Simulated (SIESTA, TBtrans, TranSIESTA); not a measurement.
# Green-function transport: 11 atomic layers of ZnS(001), S-terminated, between Pd(100) leads (relaxed at zero bias, lead layers held), part 3 of 4

A study of how the conductance of 11 atomic layers of ZnS(001), S-terminated, between Pd(100) leads (relaxed at zero bias, lead layers held) changes with the level of theory. The current runs along the third cell vector; the first and last atoms are layers of the leads.

SIESTA 5.4.2, TranSIESTA 5.4.2 and TBtrans 5.4.2; PBE, numerical atomic orbitals (DZP), PseudoDojo norm-conserving files converted to PSML; other levels are named step by step (the session's first sound run).

So far. Step 4 (The junction at zero bias): The cycle met its tolerances with 317 electrons missing, so this case is not a sound solution and its transmission is not used. The charge balance is the check that shows it. Step 5 (The junction at zero bias, case periodic cell): Counted from each run's Fermi level, the end layer's on-site energies lie 0.0059 eV from those of the bulk electrode, a small step on average.

In doubt: a PseudoDojo file used here is known to give poor structures and forces (steps 6, 7, 8), which bears on pressures, cells, forces and phonons.

**6. T(E) at 0 V**

This step: PBE, numerical atomic orbitals (DZP), PseudoDojo norm-conserving files converted to PSML; Hamiltonian of the periodic cell between leads' self-energies (TBtrans 5.4.2).

With the Hamiltonian fixed, the transmission follows on an energy grid along the real axis; no further self-consistency is needed.

Input file TBT.fdf:

```
TS.Voltage 0 eV
TBT.HS DEV.TSHS
%block TBT.k
  14 0 0 0.0
  0 14 0 0.0
  0 0 1 0.0
%endblock TBT.k
%block TBT.Contour.line
  from -0.62 eV to 0.62 eV
  delta 0.04 eV
  method mid-rule
%endblock TBT.Contour.line
TBT.T.Bulk true
TBT.DOS.Gf true
TBT.T.Eig 0
TBT.Elecs.Eta 0.0001 eV
%include DEV.fdf
```

The run is started by

```sh
$ OMP_NUM_THREADS=1 mpirun -n 4 tbtrans TBT.fdf > periodic.tbt0.out
```

Output:

```text
[set-up: chosen lines alone; mixer, timer, moment and ruler lines and repeats of a warning are left out throughout]
                           *  WELCOME TO TBtrans  *
reinit: Reading from file TBT.fdf
reinit: System Label: DEV
tbt: Number of transport k-points = 100
tbt: Electronic temperature (reference)             =  300.0000 K
tbt: No applied bias
tbt:           >> Electrodes <<
tbt: >> Left
tbt:   Chemical shift                               =    0.000000 eV
tbt:   Electronic temperature                       =  300.000000 K
tbt:   Electrode self-energy imaginary Eta          =  0.1000E-03 eV
tbt: >> Right
tbt:   Chemical shift                               =    0.000000 eV
tbt:   Electronic temperature                       =  300.000000 K
tbt:   Electrode self-energy imaginary Eta          =  0.1000E-03 eV
ts:              >> TBtrans contour <<
 Left principal cell is perfect!
 Right principal cell is perfect!
Region (21): [A]-device
  [ 9 -- 29 ]
  [ 1 -- 8 ]
  [ 9 -- 14 ]
  [ 30 -- 37 ]
  [ 23 -- 29 ]
Region (5): [TRI] device region
tbt: [memory] sum of electrode and sparse: 13.650 MB
tbt: Estimated file size of DEV.TBT.nc: 7.933 MB
[...]
Currents (ensure entire Fermi function window):
Left -> Right, V [V] / I [A]:  0.00000     V /  0.00000     A
Left -> Right, V [V] / P [W]:  0.00000     V /  0.00000     W
```

Run time: 4.2 min. Hardware: 4 MPI ranks of Arm Neoverse V2, shared host; peak memory 0.23 GiB.

Numbers from this step:

```yaml
transmission_at_the_fermi_level: 0.003305
open_channels_of_the_lead: 3.163
conductance: 0.003126 G₀
conductance_per_area: 1.56e12 S/m²
```

One spin. Transmission against energy, zero at the Fermi level:

| energy (eV) | transmission |
| --- | --- |
| -0.600 | 0.00105 |
| -0.560 | 0.00108 |
| -0.520 | 0.00110 |
| -0.480 | 0.00110 |
| -0.440 | 0.00118 |
| -0.400 | 0.00130 |
| -0.360 | 0.00136 |
| -0.320 | 0.00147 |
| -0.280 | 0.00154 |
| -0.240 | 0.00161 |
| -0.200 | 0.00183 |
| -0.160 | 0.00213 |
| -0.120 | 0.00222 |
| -0.080 | 0.00258 |
| -0.040 | 0.00314 |
| 0.000 | 0.00330 |
| 0.040 | 0.00330 |
| 0.080 | 0.00249 |
| 0.120 | 0.00342 |
| 0.160 | 0.00366 |
| 0.200 | 0.00256 |
| 0.240 | 0.00122 |
| 0.280 | 0.00386 |
| 0.320 | 0.00918 |
| 0.360 | 0.00289 |
| 0.400 | 0.00231 |
| 0.440 | 0.00211 |
| 0.480 | 0.00216 |
| 0.520 | 0.00225 |
| 0.560 | 0.00243 |
| 0.600 | 0.00269 |

At the mean Fermi level; k in fractions of b1, b2. Transmission by k, the first 40 of 100 rows:

| k1 | k2 | weight | t |
| --- | --- | --- | --- |
| -0.4286 | 0 | 0.0102 | 2.30e-4 |
| -0.3571 | 0 | 0.0102 | 1.79e-4 |
| -0.2857 | 0 | 0.0102 | 3.12e-4 |
| -0.2143 | 0 | 0.0102 | 0.001021 |
| -0.1429 | 0 | 0.0102 | 0.01746 |
| -0.07143 | 0 | 0.0102 | 0.0572 |
| 0 | 0 | 0.005102 | 0.05531 |
| 0.5 | 0 | 0.005102 | 2.48e-4 |
| -0.4286 | 0.07143 | 0.0102 | 2.85e-4 |
| -0.3571 | 0.07143 | 0.0102 | 2.41e-4 |
| -0.2857 | 0.07143 | 0.0102 | 8.41e-4 |
| -0.2143 | 0.07143 | 0.0102 | 0.001801 |
| -0.1429 | 0.07143 | 0.0102 | 0.01656 |
| -0.07143 | 0.07143 | 0.0102 | 0.02912 |
| 0 | 0.07143 | 0.0102 | 0.05479 |
| 0.07143 | 0.07143 | 0.0102 | 0.02912 |
| 0.1429 | 0.07143 | 0.0102 | 0.01656 |
| 0.2143 | 0.07143 | 0.0102 | 0.001801 |
| 0.2857 | 0.07143 | 0.0102 | 8.41e-4 |
| 0.3571 | 0.07143 | 0.0102 | 2.41e-4 |
| 0.4286 | 0.07143 | 0.0102 | 2.85e-4 |
| 0.5 | 0.07143 | 0.0102 | 3.72e-4 |
| -0.4286 | 0.1429 | 0.0102 | 1.87e-5 |
| -0.3571 | 0.1429 | 0.0102 | 1.60e-5 |
| -0.2857 | 0.1429 | 0.0102 | 1.92e-4 |
| -0.2143 | 0.1429 | 0.0102 | 3.80e-4 |
| -0.1429 | 0.1429 | 0.0102 | 3.77e-4 |
| -0.07143 | 0.1429 | 0.0102 | 0.008791 |
| 0 | 0.1429 | 0.0102 | 0.03193 |
| 0.07143 | 0.1429 | 0.0102 | 0.008791 |
| 0.1429 | 0.1429 | 0.0102 | 3.77e-4 |
| 0.2143 | 0.1429 | 0.0102 | 3.80e-4 |
| 0.2857 | 0.1429 | 0.0102 | 1.92e-4 |
| 0.3571 | 0.1429 | 0.0102 | 1.60e-5 |
| 0.4286 | 0.1429 | 0.0102 | 1.87e-5 |
| 0.5 | 0.1429 | 0.0102 | 4.19e-5 |
| -0.4286 | 0.2143 | 0.0102 | 2.86e-6 |
| -0.3571 | 0.2143 | 0.0102 | 1.46e-5 |
| -0.2857 | 0.2143 | 0.0102 | 9.02e-5 |
| -0.2143 | 0.2143 | 0.0102 | 2.49e-4 |

Mulliken DOS an atom, one spin over height of the atomic layer and energy from the Fermi level.

log10 of the mean of each cell in states/eV. Values, 12 rows by 16 columns:
```
-0.1 -1.1 -1.1 -1.6 -1.9 -2.3 -2.6 -2.7 -2.6 -2.3 -1.9 -1.6 -1.1 -0.9 -0.9 -0.9
-0.2 -0.6 -0.5 -1.5 -1.7 -2.2 -2.5 -2.7 -2.5 -2.2 -1.8 -1.5 -0.5 -0.6 -0.7 -0.8
-0.3 -0.7 -0.7 -1.5 -1.7 -2.2 -2.4 -2.6 -2.4 -2.2 -1.7 -1.5 -0.7 -0.7 -0.8 -0.9
-0.2 -0.5 -0.6 -1.5 -1.6 -2.1 -2.3 -2.6 -2.3 -2.1 -1.6 -1.4 -0.6 -0.5 -0.6 -0.7
 0.2 -0.4 -0.5 -1.3 -1.5 -2.0 -2.3 -2.6 -2.3 -2.0 -1.5 -1.3 -0.5 -0.4 -0.3 -0.2
 0.4 -0.2 -0.5 -1.2 -1.5 -2.0 -2.2 -2.6 -2.2 -2.0 -1.5 -1.2 -0.5 -0.2 -0.1  0.0
 0.6 -0.1 -0.5 -1.1 -1.4 -2.0 -2.1 -2.5 -2.1 -2.0 -1.4 -1.2 -0.4  0.0  0.1  0.2
 0.7 -0.1 -0.6 -1.1 -1.4 -2.1 -2.2 -2.6 -2.2 -2.1 -1.4 -1.1 -0.6  0.0  0.2  0.2
 0.6 -0.1 -0.6 -1.2 -1.4 -2.2 -2.2 -2.7 -2.2 -2.2 -1.4 -1.2 -0.6 -0.1  0.1  0.1
 0.6 -0.2 -0.7 -1.3 -1.6 -2.3 -2.3 -2.7 -2.3 -2.3 -1.6 -1.3 -0.7 -0.1  0.1  0.0
 0.6 -0.3 -0.8 -1.4 -1.6 -2.4 -2.4 -2.8 -2.4 -2.4 -1.6 -1.4 -0.8 -0.2  0.0  0.0
 0.7 -0.3 -0.8 -1.4 -1.7 -2.4 -2.4 -2.8 -2.4 -2.4 -1.7 -1.4 -0.8 -0.2  0.0 -0.1
```
Columns: height of the atomic layer (Å) from 8.87 to 31.3 (not evenly spaced); rows upwards: energy from the Fermi level (eV) from -0.6 to 0.6.

One spin. Table of open channels of the lead by energy, zero at the Fermi level:

| energy (eV) | open channels of the lead |
| --- | --- |
| -0.600 | 4.65 |
| -0.560 | 4.42 |
| -0.480 | 4.57 |
| -0.440 | 4.55 |
| -0.360 | 4.65 |
| -0.320 | 4.73 |
| -0.240 | 4.61 |
| -0.200 | 4.65 |
| -0.160 | 4.95 |
| -0.080 | 4.26 |
| -0.040 | 3.65 |
| 0.000 | 3.16 |
| 0.040 | 2.69 |
| 0.080 | 2.27 |
| 0.160 | 1.98 |
| 0.200 | 1.68 |
| 0.240 | 1.47 |
| 0.320 | 1.19 |
| 0.360 | 1.19 |
| 0.440 | 1.31 |
| 0.480 | 1.31 |
| 0.560 | 1.29 |
| 0.600 | 1.29 |

One spin; device region. Density of states, device against energy, zero at the Fermi level; read off at these points:

| energy (eV) | density of states, device (states/eV) |
| --- | --- |
| -0.600 | 17.1 |
| -0.560 | 16.2 |
| -0.520 | 15.3 |
| -0.480 | 16.3 |
| -0.440 | 15.4 |
| -0.400 | 15.9 |
| -0.360 | 15.9 |
| -0.320 | 17.0 |
| -0.280 | 16.9 |
| -0.240 | 18.2 |
| -0.200 | 20.2 |
| -0.160 | 22.8 |
| -0.120 | 21.3 |
| -0.080 | 20.7 |
| -0.040 | 20.5 |
| 0.000 | 13.3 |
| 0.040 | 14.0 |
| 0.080 | 11.1 |
| 0.120 | 9.61 |
| 0.160 | 7.28 |
| 0.200 | 6.41 |
| 0.240 | 4.20 |
| 0.280 | 3.45 |
| 0.320 | 3.11 |
| 0.360 | 2.71 |
| 0.400 | 2.87 |
| 0.440 | 4.24 |
| 0.480 | 3.76 |
| 0.520 | 2.93 |
| 0.560 | 2.99 |
| 0.600 | 2.17 |

The conductance is 0.00313 G0. The layers next to the electrodes carry up to 6.0 times the density of states of their neighbours, as a mean over the energy window, which a clean join to the bulk electrodes would not give, so these densities of states aren't the junction's own. In two junctions of this kind that were run again with their own Hamiltonian in the electrode layers, the excess vanished and the conductance moved by 4 and 5 % (one of them with a smaller broadening too); single k-points can move more. By hand: With G0 = 2e²/h = 77.48 µS, G = 0.00313 × 77.48 µS = 0.242 µS, a resistance of 4.13 MΩ a cell. Per area that is a resistance of 0.641 Ω µm². The largest transmission lies at k = (-0.07, 0.00), 0.057.

**7. The junction at zero bias, case basis SZP, periodic cell**

This step: PBE, numerical atomic orbitals (SZP), PseudoDojo norm-conserving files converted to PSML; periodic run of the junction (SIESTA 5.4.2).

Changed here: basis SZP, periodic cell. A smaller basis is cheaper as a rule and a larger one more complete; the conductance shows what that is worth. The electrode was run again at this level first.

Input file DEV.fdf:

```
SystemLabel DEV
NumberOfAtoms 37
NumberOfSpecies 3
%block ChemicalSpeciesLabel
  1 46 Pd
  2 16 S
  3 30 Zn
%endblock ChemicalSpeciesLabel
LatticeConstant 1.0 Ang
%block LatticeVectors
  3.940000 0.000000 0.000000
  0.000000 3.940000 0.000000
  0.000000 0.000000 40.133425
%endblock LatticeVectors
AtomicCoordinatesFormat Ang
%block AtomicCoordinatesAndAtomicSpecies
  0.000000 0.000000 0.985000 1
  1.970000 1.970000 0.985000 1
  1.970000 0.000000 2.955000 1
  0.000000 1.970000 2.955000 1
  0.000000 0.000000 4.925000 1
  1.970000 1.970000 4.925000 1
  1.970000 0.000000 6.895000 1
  0.000000 1.970000 6.895000 1
  0.000000 0.000000 8.896941 1
  1.970000 1.970000 8.836496 1
  1.970000 0.000000 10.802006 1
  -0.000000 1.970000 10.951852 1
  -0.000000 -0.000000 12.381287 2
  1.970000 0.000000 13.760049 3
  1.970000 1.970000 15.085469 2
  0.000000 1.970000 16.419584 3
  -0.000000 0.000000 17.750244 2
  1.970000 0.000000 19.082770 3
  1.970000 1.970000 20.414741 2
  0.000000 1.970000 21.745934 3
  -0.000000 -0.000000 23.078818 2
  1.970000 -0.000000 24.404561 3
  1.970000 1.970000 25.782471 2
  1.970000 -0.000000 27.362887 1
  0.000000 1.970000 27.211932 1
  -0.000000 0.000000 29.329501 1
  1.970000 1.970000 29.268026 1
  1.970000 -0.000000 31.264208 1
  -0.000000 1.970000 31.271044 1
  0.000000 0.000000 33.238425 1
  1.970000 1.970000 33.238425 1
  1.970000 0.000000 35.208425 1
  0.000000 1.970000 35.208425 1
  0.000000 0.000000 37.178425 1
  1.970000 1.970000 37.178425 1
  1.970000 0.000000 39.148425 1
  0.000000 1.970000 39.148425 1
%endblock AtomicCoordinatesAndAtomicSpecies
XC.Functional GGA
XC.Authors PBE
PAO.BasisSize SZP
PAO.EnergyShift 0.01 Ry
PAO.SplitNorm 0.15
Mesh.Cutoff 300 Ry
ElectronicTemperature 300 K
Spin non-polarized
MaxSCFIterations 200
SCF.MustConverge true
SCF.DM.Tolerance 0.0001
SCF.H.Tolerance 0.001 eV
SCF.Mixer.Method Pulay
SCF.Mixer.Weight 0.05
SCF.Mixer.History 10
WriteMullikenPop 1
%block kgrid.MonkhorstPack
  8 0 0 0.0
  0 8 0 0.0
  0 0 2 0.0
%endblock kgrid.MonkhorstPack
%block TS.Elecs
  Left
  Right
%endblock TS.Elecs
%block TS.Elec.Left
  HS ELEC.TSHS
  DM-init bulk
  chemical-potential Left
  semi-inf-direction -A3
  electrode-position 1
  bulk true
  Eta 0.0001 eV
  Out-of-core true
  tbt.Out-of-core false
%endblock TS.Elec.Left
%block TS.Elec.Right
  HS ELEC.TSHS
  DM-init bulk
  chemical-potential Right
  semi-inf-direction +A3
  electrode-position end -1
  bulk true
  Eta 0.0001 eV
  Out-of-core true
  tbt.Out-of-core false
%endblock TS.Elec.Right
%block TS.ChemPots
  Left
  Right
%endblock TS.ChemPots
%block TS.ChemPot.Left
  mu V/2
  contour.eq
    begin
      C-Left
      T-Left
    end
%endblock TS.ChemPot.Left
%block TS.Contour.C-Left
  part circle
  from -150.0 eV + V/2 to -10 kT + V/2
  points 40
  method g-legendre
%endblock TS.Contour.C-Left
%block TS.Contour.T-Left
  part tail
  from prev to inf
  points 10
  method g-fermi
%endblock TS.Contour.T-Left
%block TS.ChemPot.Right
  mu -V/2
  contour.eq
    begin
      C-Right
      T-Right
    end
%endblock TS.ChemPot.Right
%block TS.Contour.C-Right
  part circle
  from -150.0 eV - V/2 to -10 kT - V/2
  points 40
  method g-legendre
%endblock TS.Contour.C-Right
%block TS.Contour.T-Right
  part tail
  from prev to inf
  points 10
  method g-fermi
%endblock TS.Contour.T-Right
TS.Elecs.Neglect.Principal true
TS.Contours.Eq.Pole 2.5 eV
%block TS.Contours.nEq
  neq
%endblock TS.Contours.nEq
%block TS.Contour.nEq.neq
  part line
  from -|V|/2 - 5 kT to |V|/2 + 5 kT
  delta 0.02 eV
  method mid-rule
%endblock TS.Contour.nEq.neq
Diag.ParallelOverK true
SaveElectrostaticPotential true
DM.UseSaveDM true
SolutionMethod diagon
TS.HS.Save true
```

The run is started by

```sh
$ OMP_NUM_THREADS=1 mpirun -n 4 siesta DEV.fdf > szp.scf0.out
```

Output:

```text
[...]
initatomlists: Number of atoms, orbitals, and projectors:     37   457   666
siesta: k-grid: Number of k-points = 77
Attempting to read DM from file... Failed...
InitMesh: MESH = 48 x 48 x 432 = 995328
[...]
iscf     Eharris(eV)        E_KS(eV)     FreeEng(eV)     dDmax    Ef(eV) dHmax(eV)
[...]
scf:   49  -126056.963626  -126056.963639  -126057.106765  0.000036 -4.427304  0.001853
   scf:   50  -126056.963629  -126056.963634  -126057.106765  0.000018 -4.427375  0.001697
   scf:   51  -126056.963627  -126056.963630  -126057.106765  0.000019 -4.427427  0.001573
   scf:   52  -126056.963617  -126056.963624  -126057.106765  0.000020 -4.427498  0.000727
[...]
SCF Convergence by DM+H criterion
max |DM_out - DM_in|         :     0.0000200995
max |H_out - H_in|      (eV) :     0.0007267339
SCF cycle converged after 52 iterations
siesta:         Total = -126056.963624
siesta:         Fermi =      -4.427498
Job completed
```

Run time: 7.3 min. Hardware: 4 MPI ranks; peak memory 1.3 GiB.

Counted from each run's Fermi level, the end layer's on-site energies lie 0.011 eV from those of the bulk electrode, a small step on average. The largest force on an atom between the electrode layers is 0.38 eV/Å.

**8. Transmission at zero bias**

This step: PBE, numerical atomic orbitals (SZP), PseudoDojo norm-conserving files converted to PSML; Hamiltonian of the periodic cell between leads' self-energies (TBtrans 5.4.2).

TBT.fdf is that of step 6.

The run is started by

```sh
$ OMP_NUM_THREADS=1 mpirun -n 4 tbtrans TBT.fdf > szp.tbt0.out
```

Output:

```text
[set-up: chosen lines alone; mixer, timer, moment and ruler lines and repeats of a warning are left out throughout]
                           *  WELCOME TO TBtrans  *
reinit: Reading from file TBT.fdf
reinit: System Label: DEV
tbt: Number of transport k-points = 100
tbt: Electronic temperature (reference)             =  300.0000 K
tbt: No applied bias
tbt:           >> Electrodes <<
tbt: >> Left
tbt:   Chemical shift                               =    0.000000 eV
tbt:   Electronic temperature                       =  300.000000 K
[...]
tbt:   Electronic temperature                       =  300.000000 K
tbt:   Electrode self-energy imaginary Eta          =  0.1000E-03 eV
ts:              >> TBtrans contour <<
 Left principal cell is perfect!
 Right principal cell is perfect!
Region (21): [A]-device
  [ 9 -- 29 ]
  [ 1 -- 8 ]
  [ 9 -- 14 ]
  [ 30 -- 37 ]
  [ 23 -- 29 ]
Region (5): [TRI] device region
tbt: [memory] sum of electrode and sparse: 8.245 MB
tbt: Estimated file size of DEV.TBT.nc: 5.449 MB
[...]
Currents (ensure entire Fermi function window):
Left -> Right, V [V] / I [A]:  0.00000     V /  0.00000     A
Left -> Right, V [V] / P [W]:  0.00000     V /  0.00000     W
```

Run time: 84 s. Hardware: 4 MPI ranks; peak memory 0.2 GiB.

One spin. Transmission against energy, zero at the Fermi level:

| energy (eV) | transmission |
| --- | --- |
| -0.600 | 1.9e-4 |
| -0.560 | 1.8e-4 |
| -0.480 | 1.5e-4 |
| -0.440 | 1.6e-4 |
| -0.360 | 1.9e-4 |
| -0.320 | 2.0e-4 |
| -0.240 | 2.2e-4 |
| -0.200 | 2.8e-4 |
| -0.160 | 3.8e-4 |
| -0.080 | 3.2e-4 |
| -0.040 | 4.0e-4 |
| 0.000 | 3.9e-4 |
| 0.040 | 2.8e-4 |
| 0.080 | 2.4e-4 |
| 0.120 | 0.00195 |
| 0.160 | 2.4e-4 |
| 0.200 | 1.1e-4 |
| 0.240 | 9.6e-5 |
| 0.320 | 0.00202 |
| 0.360 | 1.5e-4 |
| 0.440 | 8.0e-5 |
| 0.480 | 7.7e-5 |
| 0.560 | 4.5e-5 |
| 0.600 | 4.0e-5 |

The conductance is 3.6e-4 G0, 0.12 times that of the case periodic cell. Per area that is a resistance of 5.52 Ω µm².

**9. Self-consistent junction, 0 V, case functional LDA, periodic cell**

This step: LDA, numerical atomic orbitals (DZP), PseudoDojo norm-conserving files converted to PSML; periodic run of the junction (SIESTA 5.4.2).

Changed here: functional LDA, periodic cell. The functional moves the levels of the channel against the Fermi level. The electrode was run again at this level first.

DEV.fdf: that of step 7 with these lines changed.

```diff
@@ -54,5 +54,5 @@
 %endblock AtomicCoordinatesAndAtomicSpecies
-XC.Functional GGA
-XC.Authors PBE
-PAO.BasisSize SZP
+XC.Functional LDA
+XC.Authors PW92
+PAO.BasisSize DZP
 PAO.EnergyShift 0.01 Ry
@@ -87,3 +87,3 @@
   Eta 0.0001 eV
-  Out-of-core true
+  Out-of-core false
   tbt.Out-of-core false
@@ -98,3 +98,3 @@
   Eta 0.0001 eV
-  Out-of-core true
+  Out-of-core false
   tbt.Out-of-core false
```

The run is started by

```sh
$ OMP_NUM_THREADS=1 mpirun -n 4 siesta DEV.fdf > lda.scf0.out
```

Output:

```text
[...]
initatomlists: Number of atoms, orbitals, and projectors:     37   667   666
siesta: k-grid: Number of k-points = 77
Attempting to read DM from file... Failed...
InitMesh: MESH = 48 x 48 x 432 = 995328
[...]
iscf     Eharris(eV)        E_KS(eV)     FreeEng(eV)     dDmax    Ef(eV) dHmax(eV)
[...]
scf:   37  -125681.576722  -125681.576713  -125681.714354  0.000061 -4.493717  0.005342
   scf:   38  -125681.576706  -125681.576710  -125681.714354  0.000063 -4.493831  0.002227
   scf:   39  -125681.576701  -125681.576705  -125681.714355  0.000045 -4.493908  0.001813
   scf:   40  -125681.576696  -125681.576701  -125681.714355  0.000040 -4.493976  0.000930
[...]
SCF Convergence by DM+H criterion
max |DM_out - DM_in|         :     0.0000395071
max |H_out - H_in|      (eV) :     0.0009298729
SCF cycle converged after 40 iterations
siesta:         Total = -125681.576701
siesta:         Fermi =      -4.493976
Job completed
```

The job ended after 15 min (4 MPI ranks; peak memory 1.5 GiB).

Counted from each run's Fermi level, the end layer's on-site energies lie 0.0057 eV from those of the bulk electrode, a small step on average. The largest force on an atom between the electrode layers is 0.41 eV/Å.

**10. T(E) at 0 V (run 2)**

This step: LDA, numerical atomic orbitals (DZP), PseudoDojo norm-conserving files converted to PSML; Hamiltonian of the periodic cell between leads' self-energies (TBtrans 5.4.2).

TBT.fdf is that of step 8.

The run is started by

```sh
$ OMP_NUM_THREADS=1 mpirun -n 4 tbtrans TBT.fdf > lda.tbt0.out
```

Output:

```text
[set-up: chosen lines alone; mixer, timer, moment and ruler lines and repeats of a warning are left out throughout]
                           *  WELCOME TO TBtrans  *
reinit: Reading from file TBT.fdf
reinit: System Label: DEV
tbt: Number of transport k-points = 100
tbt: Electronic temperature (reference)             =  300.0000 K
tbt: No applied bias
tbt:           >> Electrodes <<
tbt: >> Left
tbt:   Chemical shift                               =    0.000000 eV
tbt:   Electronic temperature                       =  300.000000 K
[...]
tbt:   Electronic temperature                       =  300.000000 K
tbt:   Electrode self-energy imaginary Eta          =  0.1000E-03 eV
ts:              >> TBtrans contour <<
 Left principal cell is perfect!
 Right principal cell is perfect!
Region (21): [A]-device
  [ 9 -- 29 ]
  [ 1 -- 8 ]
  [ 9 -- 14 ]
  [ 30 -- 37 ]
  [ 23 -- 29 ]
Region (5): [TRI] device region
tbt: [memory] sum of electrode and sparse: 13.096 MB
tbt: Estimated file size of DEV.TBT.nc: 7.933 MB
[...]
Currents (ensure entire Fermi function window):
Left -> Right, V [V] / I [A]:  0.00000     V /  0.00000     A
Left -> Right, V [V] / P [W]:  0.00000     V /  0.00000     W
```

The job ended after 4.5 min (4 MPI ranks; peak memory 0.23 GiB).

One spin. Transmission against energy, zero at the Fermi level:

| energy (eV) | transmission |
| --- | --- |
| -0.600 | 0.00160 |
| -0.560 | 0.00167 |
| -0.480 | 0.00175 |
| -0.440 | 0.00191 |
| -0.360 | 0.00219 |
| -0.320 | 0.00236 |
| -0.240 | 0.00273 |
| -0.200 | 0.00302 |
| -0.160 | 0.00347 |
| -0.080 | 0.00425 |
| -0.040 | 0.00445 |
| 0.000 | 0.00592 |
| 0.040 | 0.00465 |
| 0.080 | 0.00433 |
| 0.120 | 0.00679 |
| 0.160 | 0.00488 |
| 0.200 | 0.00358 |
| 0.240 | 0.00223 |
| 0.280 | 0.00567 |
| 0.320 | 0.00286 |
| 0.360 | 0.00301 |
| 0.440 | 0.00330 |
| 0.480 | 0.00371 |
| 0.560 | 0.00477 |
| 0.600 | 0.00551 |

The conductance is 0.00499 G0, 1.6 times that of the case periodic cell. That is a thermal mean; T at the Fermi level itself gives 0.00592 G0, and T(E) is not smooth near it. The layers next to the electrodes carry up to 231 times the density of states of their neighbours, as a mean over the energy window, which a clean join to the bulk electrodes would not give, so these densities of states aren't the junction's own. In two junctions of this kind that were run again with their own Hamiltonian in the electrode layers, the excess vanished and the conductance moved by 4 and 5 % (one of them with a smaller broadening too); single k-points can move more. Per area that is a resistance of 0.401 Ω µm².

(Part 3 of 4 ends here.)

[Logs are printed without paths, hosts, clocks, repeated set-up lines and the standing remarks that a program may print on its own settings, such as how far it seeks lower states.]

[Hosts, paths, dates, database ids (printed as entryN), source tags and the programs' standing remarks are cut or masked in the printed files.]

[The hand estimate by Mott's formula is printed only where it lies within 25 % of the full integral.]
